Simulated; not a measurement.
# V(100) / 2 layers LiH / V(100): current against voltage, part 2 of 2

How does V(100) / 2 layers LiH / V(100) conduct as the bias rises, and where does the voltage fall?

unnamed code; plane-wave DFT, PBE+D3(BJ), PAW files; relaxation of a short slab with its lowest layers held; PAW set soft_1 (the session's first sound run).

So far. Step 2 (Relaxation of a short slab): The largest force component on a free atom ends at 0.016 eV/Å, under the tolerance of 0.03, after 7 steps.

## 3. Under bias

Bulk layers are now laid under and over the relaxed middle, so that the leads repeat exactly. The density is solved on a 6×6 mesh with one point along the slab's normal, since vacuum closes the cell; the transmission takes a finer 18×18 mesh, because tunnelling weighs small parts of the zone. The current is taken at 300 K, and the energy step of 0.036 eV resolves that Fermi function; the density is filled with the wider smearing of 0.1 eV, which the coarser mesh needs. The outer part of each lead acts as a reservoir.

This step: plane-wave DFT, PBE, PAW files; density and current solved under bias between two reservoirs (Landauer), middle relaxed in a short slab, bulk layers laid on; PAW set soft_1.

System of this step: V(100) / 2 layers LiH / V(100). The cell holds 35 atoms: 31 V, 2 H and 2 Li. Cell: a = 3.026 Å, b = 3.026 Å, c = 62.963 Å, α = 90.0°, β = 90.0°, γ = 90.0°. It derives from LiH and V. Regions: left lead, 16 atoms (16 V); barrier, 4 atoms (2 H and 2 Li); right lead, 15 atoms (15 V). Vacuum lies along c.

input.yaml reads:

```yaml
crystal:
  lattice:
    - [3.026, 0.0, 0.0]
    - [0.0, 3.026, 0.0]
    - [0.0, 0.0, 62.962930323]
  atoms:
    - { symbol: V, position: [0.5, 0.5, 0.1111765282] }
    - { symbol: V, position: [0.0, 0.0, 0.1352065407] }
    - { symbol: V, position: [0.5, 0.5, 0.1592365531] }
    - { symbol: V, position: [0.0, 0.0, 0.1832665656] }
    - { symbol: V, position: [0.5, 0.5, 0.2072965781] }
    - { symbol: V, position: [0.0, 0.0, 0.2313265905] }
    - { symbol: V, position: [0.5, 0.5, 0.255356603] }
    - { symbol: V, position: [0.0, 0.0, 0.2793866154] }
    - { symbol: V, position: [0.5, 0.5, 0.3034166279] }
    - { symbol: V, position: [0.0, 0.0, 0.3274466403] }
    - { symbol: V, position: [0.5, 0.5, 0.3514766528] }
    - { symbol: V, position: [0.0, 0.0, 0.3755066653] }
    - { symbol: V, position: [0.5, 0.5, 0.3995366777] }
    - { symbol: V, position: [0.0, 0.0, 0.4235666902] }
    - { symbol: V, position: [0.5, 0.5, 0.4467812242] }
    - { symbol: V, position: [0.0, 0.0, 0.4674764035] }
    - { symbol: H, position: [0.0, 0.0, 0.4970897252] }
    - { symbol: Li, position: [0.5, 0.5, 0.497157552] }
    - { symbol: H, position: [0.5, 0.5, 0.526320314] }
    - { symbol: Li, position: [0.0, 0.0, 0.5262580904] }
    - { symbol: V, position: [0.5, 0.5, 0.5559101732] }
    - { symbol: V, position: [0.0, 0.0, 0.5764333098] }
    - { symbol: V, position: [0.5, 0.5, 0.6004633223] }
    - { symbol: V, position: [0.0, 0.0, 0.6244933347] }
    - { symbol: V, position: [0.5, 0.5, 0.6485233472] }
    - { symbol: V, position: [0.0, 0.0, 0.6725533597] }
    - { symbol: V, position: [0.5, 0.5, 0.6965833721] }
    - { symbol: V, position: [0.0, 0.0, 0.7206133846] }
    - { symbol: V, position: [0.5, 0.5, 0.744643397] }
    - { symbol: V, position: [0.0, 0.0, 0.7686734095] }
    - { symbol: V, position: [0.5, 0.5, 0.7927034219] }
    - { symbol: V, position: [0.0, 0.0, 0.8167334344] }
    - { symbol: V, position: [0.5, 0.5, 0.8407634469] }
    - { symbol: V, position: [0.0, 0.0, 0.8647934593] }
    - { symbol: V, position: [0.5, 0.5, 0.8888234718] }
kpoints:
  mp_grid: { grid: [6, 6, 1] }
hamiltonian:
  xc: pbe
  pseudopotentials: { kind: paw, paw: { folder: soft_1 } }
scf:
  occupations: { method: fermi_dirac, width: 0.1 }
  max_iter: 80
output:
  current_voltage:
    leads: [[5, 7], [28, 30]]
    bias: [0.25, 0.5, 1.0]
    kmesh: [18, 18]
    de: 0.036
    electrode_ends: [15, 20]
  write_potential: true
  write_density: true
  volumetric_format: npy
  elf: true
```

Command:

```bash
$ dft run input.yaml --threads 4 --pin off --max-ram 15360MiB --backend cpu --events-out ev --progress --plain --runs-dir out
```

Numbers of over 12 decimals in the logs are rounded to 6 here.

The log of the run:

```text
[...]
Crystal: 35 atoms, lattice volume = 576.531 Å³
Basis set: ecut = 420 eV, 11115 PW (Γ)
Bands: 247, of which v1, the nominal top of the filled ones, is band 206 counted from 1 (205 counted from 0)
Symmetry: 8 space group operations
[...]
k-points: 10 of 36
[...]
SCF iter   1: F=—  HF=-90742.839877 eV  |F-HF|=—  |Δ(HF+E_count)|=         —  Δρ=9.81e-2  dr2=1.63e3  ethr=3.10e-3  ⟨swp⟩=9.2  Hψ=10471  notcnv=0
[...]
SCF iter  17: F=-90723.669907 eV  HF=-90723.669907 eV  |F-HF|=4.14e-8  |Δ(HF+E_count)|=   1.41e-8  Δρ=1.45e-6  dr2=4.49e-8  ethr=2.43e-11  ⟨swp⟩=25.1  Hψ=12668  notcnv=0
SCF 1 converged in 17 iterations: F = -90723.669907 eV  dr2 = 4.49e-8
[...]
bias +0 V, iteration  1: dr2 3.07e-1 eV, mean Fermi level 11.4373 eV
bias +0 V, iteration  2: dr2 3.64e-3 eV, mean Fermi level 11.4382 eV
bias +0 V, iteration  3: dr2 1.05e-3 eV, mean Fermi level 11.4366 eV
bias +0 V, iteration  4: dr2 1.20e-4 eV, mean Fermi level 11.4377 eV
bias +0 V, iteration  5: dr2 4.33e-5 eV, mean Fermi level 11.4377 eV
bias +0 V, iteration  6: dr2 7.05e-6 eV, mean Fermi level 11.4378 eV
bias +0 V, iteration  7: dr2 1.77e-7 eV, mean Fermi level 11.4379 eV
bias +0 V, iteration  8: dr2 1.80e-8 eV, mean Fermi level 11.4379 eV
bias +0.25 V, iteration  1: dr2 7.60e2 eV, mean Fermi level 11.4407 eV
bias +0.25 V, iteration  2: dr2 1.15e2 eV, mean Fermi level 11.4365 eV
bias +0.25 V, iteration  3: dr2 1.63e0 eV, mean Fermi level 11.4349 eV
bias +0.25 V, iteration  4: dr2 1.11e-2 eV, mean Fermi level 11.4367 eV
bias +0.25 V, iteration  5: dr2 5.37e-4 eV, mean Fermi level 11.4367 eV
bias +0.25 V, iteration  6: dr2 2.92e-5 eV, mean Fermi level 11.4366 eV
bias +0.25 V, iteration  7: dr2 3.62e-5 eV, mean Fermi level 11.4366 eV
bias +0.25 V, iteration  8: dr2 1.38e-6 eV, mean Fermi level 11.4366 eV
bias +0.25 V, iteration  9: dr2 2.57e-7 eV, mean Fermi level 11.4366 eV
bias +0.25 V, iteration 10: dr2 5.29e-8 eV, mean Fermi level 11.4366 eV
bias +0.5 V, iteration  1: dr2 1.87e-1 eV, mean Fermi level 11.4352 eV
bias +0.5 V, iteration  2: dr2 8.73e-3 eV, mean Fermi level 11.4349 eV
bias +0.5 V, iteration  3: dr2 2.32e-3 eV, mean Fermi level 11.4345 eV
bias +0.5 V, iteration  4: dr2 8.10e-5 eV, mean Fermi level 11.4345 eV
bias +0.5 V, iteration  5: dr2 5.14e-5 eV, mean Fermi level 11.4344 eV
bias +0.5 V, iteration  6: dr2 1.71e-5 eV, mean Fermi level 11.4345 eV
bias +0.5 V, iteration  7: dr2 3.98e-7 eV, mean Fermi level 11.4345 eV
bias +0.5 V, iteration  8: dr2 5.38e-7 eV, mean Fermi level 11.4345 eV
bias +0.5 V, iteration  9: dr2 4.27e-8 eV, mean Fermi level 11.4345 eV
bias +1 V, iteration  1: dr2 2.83e0 eV, mean Fermi level 11.4291 eV
bias +1 V, iteration  2: dr2 1.75e-1 eV, mean Fermi level 11.4281 eV
bias +1 V, iteration  3: dr2 1.94e-1 eV, mean Fermi level 11.4281 eV
bias +1 V, iteration  4: dr2 4.13e-3 eV, mean Fermi level 11.4285 eV
bias +1 V, iteration  5: dr2 3.16e-3 eV, mean Fermi level 11.4282 eV
bias +1 V, iteration  6: dr2 8.22e-4 eV, mean Fermi level 11.4282 eV
bias +1 V, iteration  7: dr2 1.24e-4 eV, mean Fermi level 11.4283 eV
bias +1 V, iteration  8: dr2 1.83e-5 eV, mean Fermi level 11.4282 eV
bias +1 V, iteration  9: dr2 5.94e-6 eV, mean Fermi level 11.4282 eV
bias +1 V, iteration 10: dr2 7.19e-7 eV, mean Fermi level 11.4282 eV
bias +1 V, iteration 11: dr2 4.15e-8 eV, mean Fermi level 11.4282 eV
transmission: 176 of 1760 steps passed
transmission: 352 of 1760 steps passed
[...]
transmission: 1760 of 1760 steps passed
[...]
SCF converged after 17 iterations
Free energy (F): -90723.669907 eV
[...]
Internal energy: -90721.912800 eV  (E = F + TS)
E sigma→0 (E₀):  -90722.791353 eV
Entropy (-TS):   -1.757106 eV (-50.203 meV/atom)
Fermi energy:    11.433144 eV
[...]
--- Band table (eV; the first three rows and the last of 10) ---
  k-point 0: bands = [... 202 lower, 11.8481, 11.8517, 11.8890, 11.8890, 11.9100, 11.9100, 11.9293, 11.9330, ... 37 higher]
  k-point 1: bands = [... 202 lower, 11.6711, 11.6838, 11.7112, 11.7636, 11.7676, 11.7862, 11.8073, 11.8875, ... 37 higher]
  k-point 2: bands = [... 202 lower, 11.5448, 11.5564, 11.6259, 11.6475, 11.6565, 11.6723, 11.6749, 11.6997, ... 37 higher]
  k-point 9: bands = [... 202 lower, 11.1297, 11.2467, 11.2467, 11.5363, 11.5363, 11.6616, 11.6616, 11.9581, ... 37 higher]
--- Current–voltage curve ---
  leads      : [5, 7] from 7.00 to 26.67 and [28, 30] from 36.29 to 55.96 Å, reservoirs outside 19.52 and 43.45
  electrodes : end at 29.43 and 35.00 Å
  density    : 484 bands, filled at a thermal energy of 1.000e-1 eV; current at 300 K
  bias (V)   current (A)   every other point   every other energy   edges, levels   drop (V)   electrons moved   misfit (meV)   iterations
        +0      0.0000e0            0.0000e0             0.0000e0        0.0000e0     +0.000            0.00e0           34.0   8
     +0.25     1.5323e-6           1.5491e-6            1.5296e-6       2.7605e-8     +0.241           3.74e-3           34.7   10
      +0.5     2.7547e-6           2.4250e-6            2.7425e-6       8.2038e-8     +0.481           8.15e-3           35.8   9
        +1     3.2547e-6           3.8193e-6            3.2921e-6       1.0093e-7     +0.977           2.00e-2           35.6   11
  At 0 V the conductance is 6.9009e-6 S, 7.5364e13 S/m².
```

It took 42 min on 4 threads of Arm Neoverse V1, shared host; peak memory 6.8 GiB.

Numbers from this step:

```yaml
free_energy: -90723.6699 eV
energy_at_zero_smearing: -90722.7914 eV
fermi_energy: 11.43 eV
conductance_at_0_v: 7.54e13 S/m²
conductance_at_0_v_per_cell: 0.08907 G₀
current_at_0p25_v: 1.53e-6 A
voltage_drop_at_0p25_v: 0.2412 V
current_at_0p5_v: 2.75e-6 A
voltage_drop_at_0p5_v: 0.4805 V
current_at_1_v: 3.25e-6 A
voltage_drop_at_1_v: 0.9766 V
cell_area: 9.157 Å²
i_v_at_the_lowest_positive_bias_per_cell: 0.07911 G₀
```

Cell area 9.157 Å². Table of current through one cell, I by bias:

```csv
bias (V),"current through one cell, I (μA)"
0.000,0
0.250,1.53
0.500,2.75
1.000,3.25
```

Curves for up to five of the biases; the window between the two Fermi levels is ±V/2. Transmission per spin, zone mean against energy, zero at the mean Fermi level; read off at these points:

```csv
energy (eV),0 V,0.25 V,0.5 V,1 V
-0.792,-,-,-,0.0168
-0.720,-,-,-,0.0225
-0.648,-,-,-,0.0215
-0.540,-,-,0.0489,0.0307
-0.468,-,-,0.0386,0.0392
-0.396,-,0.0379,0.0356,0.0476
-0.324,-,0.0407,0.0309,0.0463
-0.252,0.0703,0.0584,0.0486,0.0388
-0.144,0.110,0.0667,0.0817,0.0359
-0.072,0.0806,0.0782,0.0578,0.0333
-0.036,0.101,0.0783,0.0618,0.0361
0.000,0.0809,0.0986,0.0682,0.0395
0.072,0.107,0.0714,0.0890,0.0301
0.144,0.0849,0.0860,0.0868,0.0438
0.216,0.132,0.0927,0.0872,0.0450
0.252,0.104,0.0969,0.0768,0.0537
0.324,-,0.0999,0.0661,0.0383
0.396,-,0.0893,0.0646,0.0411
0.468,-,-,0.0707,0.0461
0.540,-,-,0.0667,0.0389
0.648,-,-,-,0.0460
0.720,-,-,-,0.0328
0.792,-,-,-,0.00942
```

Table of open channels of the leads at 0 V, zone mean by energy, zero at the Fermi level:

```csv
energy (eV),channels left,channels right
-0.288,2.77,2.80
-0.252,2.98,2.98
-0.216,2.95,2.92
-0.180,2.82,2.82
-0.144,2.79,2.80
-0.108,2.77,2.75
-0.072,2.61,2.61
-0.036,2.50,2.50
0.000,2.44,2.44
0.036,2.39,2.42
0.072,2.33,2.33
0.108,2.19,2.22
0.144,2.10,2.10
0.180,2.05,2.05
0.216,1.98,2.01
0.252,1.84,1.84
0.288,1.71,1.71
```

The Hartree potential energy less that at 0 V, planar mean by z:

```csv
z (Å),0.25 V (eV),0.5 V (eV),1 V (eV)
0,-0.00106,-0.00227,-0.00661
2,0.0515,0.103,0.204
4,0.102,0.204,0.406
6,0.127,0.253,0.502
8,0.124,0.247,0.490
10,0.124,0.246,0.490
12,0.123,0.246,0.490
14,0.123,0.244,0.487
16,0.121,0.240,0.482
18,0.119,0.235,0.477
20,0.120,0.237,0.474
22,0.117,0.229,0.475
24,0.119,0.232,0.476
26,0.118,0.230,0.473
28,0.109,0.211,0.454
30,0.0932,0.203,0.471
32,-0.00952,9.9e-4,0.0425
34,-0.0942,-0.184,-0.431
36,-0.117,-0.227,-0.485
38,-0.120,-0.239,-0.491
40,-0.123,-0.247,-0.504
42,-0.121,-0.245,-0.499
44,-0.123,-0.247,-0.503
46,-0.124,-0.248,-0.504
48,-0.125,-0.251,-0.506
50,-0.126,-0.252,-0.508
52,-0.126,-0.253,-0.510
54,-0.126,-0.253,-0.510
56,-0.126,-0.253,-0.509
58,-0.124,-0.248,-0.499
60,-0.0787,-0.158,-0.318
62,-0.0264,-0.0530,-0.108
```

Valence density in the ca plane at fractional y = 0.500, with atoms of V and Li and H within 0.2 Å of it. It is the smooth field of the valence electrons, not physical close to the nuclei.

Ten steps, logarithmic in the rise over the least value, from '0' (0 e/Å³) to '9' (15 e/Å³), each cell a mean:
```
11111111111111111121110000000000011122111111
32211123332111233321110000000111113432211233
76311247863111368742110035201232237874222478
97411259985212589962110278611353258985222699
97311258984212479852110167401343248985222689
64211135652111246531110011000121125653212356
22111112221111122221110000000000011222111122
11111111111111111111110000000000001111111111
```
Columns run along c (16.0 Å, from fractional 0.36 to 0.61 of the cell), rows up along a (3.0 Å). Atoms in or near the plane, at fractional coordinates: V at (0.40, 0.50), V at (0.45, 0.50), Li at (0.50, 0.50), H at (0.53, 0.50), V at (0.56, 0.50), V at (0.60, 0.50).

Electrostatic potential energy in the ca plane at fractional y = 0.500, with atoms of V and Li and H within 0.2 Å of it. With pseudopotentials it is smooth inside the atoms' cores, unlike the true potential.

Ten even steps from '0' (-29 eV) to '9' (13 eV), each cell a mean:
```
99999999999999999999999999999999999999999999
99997546899999889999999754799986457999975479
79983001699997447998897200179961003899820016
59960000499984005882285000059840001699600004
69971000599995226985586100059950001799710005
89985114799998778999998411489973115899851148
99999878999999999999999887899998789999998789
99999999999999999999999999999999999999999999
```
Columns run along c (16.0 Å, from fractional 0.41 to 0.67 of the cell; values clipped at the 3rd and 97th percentile), rows up along a (3.0 Å). Atoms in or near the plane, at fractional coordinates: V at (0.45, 0.50), Li at (0.50, 0.50), H at (0.53, 0.50), V at (0.56, 0.50), V at (0.60, 0.50), V at (0.65, 0.50).

ELF in the ca plane at fractional y = 0.500, with atoms of V and Li and H within 0.2 Å of it. It is the smooth field of the valence electrons, not physical close to the nuclei.

Ten even steps from '0' (0.26 × 1e-1) to '9' (9.98 × 1e-1), each cell a mean:
```
23444442224444322345443210001222222234444322
21245311211454211123554100004775101222453112
64134225652242256521464013107998225652242356
65223136663131266631353069508999336663131466
65224136663131266631363048308999336663231466
42134213431343134322554000006997213432352234
11344421113444211134543200002443111123454211
34544454345544433455433211000111223455444433
```
Columns run along c (16.0 Å, from fractional 0.36 to 0.61 of the cell), rows up along a (3.0 Å). Atoms in or near the plane, at fractional coordinates: V at (0.40, 0.50), V at (0.45, 0.50), Li at (0.50, 0.50), H at (0.53, 0.50), V at (0.56, 0.50), V at (0.60, 0.50).

The biased cycles converged, and the potential of a lead differs from one period to the next by at most 36 meV, within some hundredths of an eV as wanted.

By hand: at 1 V the transmission averages 0.0422 per spin between −V/2 and V/2, so I ≈ G0 T V = 7.748×10⁻⁵ S × 0.0422 × 1 V = 3.3e-6 A, against 3.3e-6 A from the program's sum.

## 4. Slope of the curve

This step: plane-wave DFT, PBE, PAW files; density and current solved under bias between two reservoirs (Landauer), differences of the sweep; PAW set soft_1.

Table of dI/dV by differences by bias:

```csv
bias (V),dI/dV by differences (G0 a cell)
0.125,0.0791
0.375,0.0631
0.750,0.0129
```

## 5. Outcome

| Quantity | Value |
| --- | --- |
| conductance at 0 V | 7.5e13 S/m² |
| current density at 0.25 V | 1.67e13 A/m² |
| current density at 0.5 V | 3.01e13 A/m² |
| current density at 1 V | 3.55e13 A/m² |
| voltage drop at 1 V | 0.977 V |

**Reading.** The junction passes 3.6e13 A/m² at 1 V and has a conductance of 7.5e13 S/m² at 0 V. With 0.089 G0 per surface cell the junction lies between tunnelling and contact. 97.7 % of the bias falls between the cuts in the two leads at 1 V, the rest at the reservoirs. I/V changes by a factor of 0.53 from 0.25 to 1 V: the curve is sublinear. On every other k-point the current differs by up to 17 % (at 1 V), so the mesh isn't converged. A semilocal functional makes the barrier's gap too small, which is expected to leave the current too high. The LiH is strained by 4.8 % in plane.

[Logs are printed without paths, hosts, clocks, repeated set-up lines and the standing remarks that a program may print on its own settings, such as how far it seeks lower states.]

[Hosts, paths, dates, database ids (printed as entryN), source tags and the programs' standing remarks are cut or masked in the printed files.]
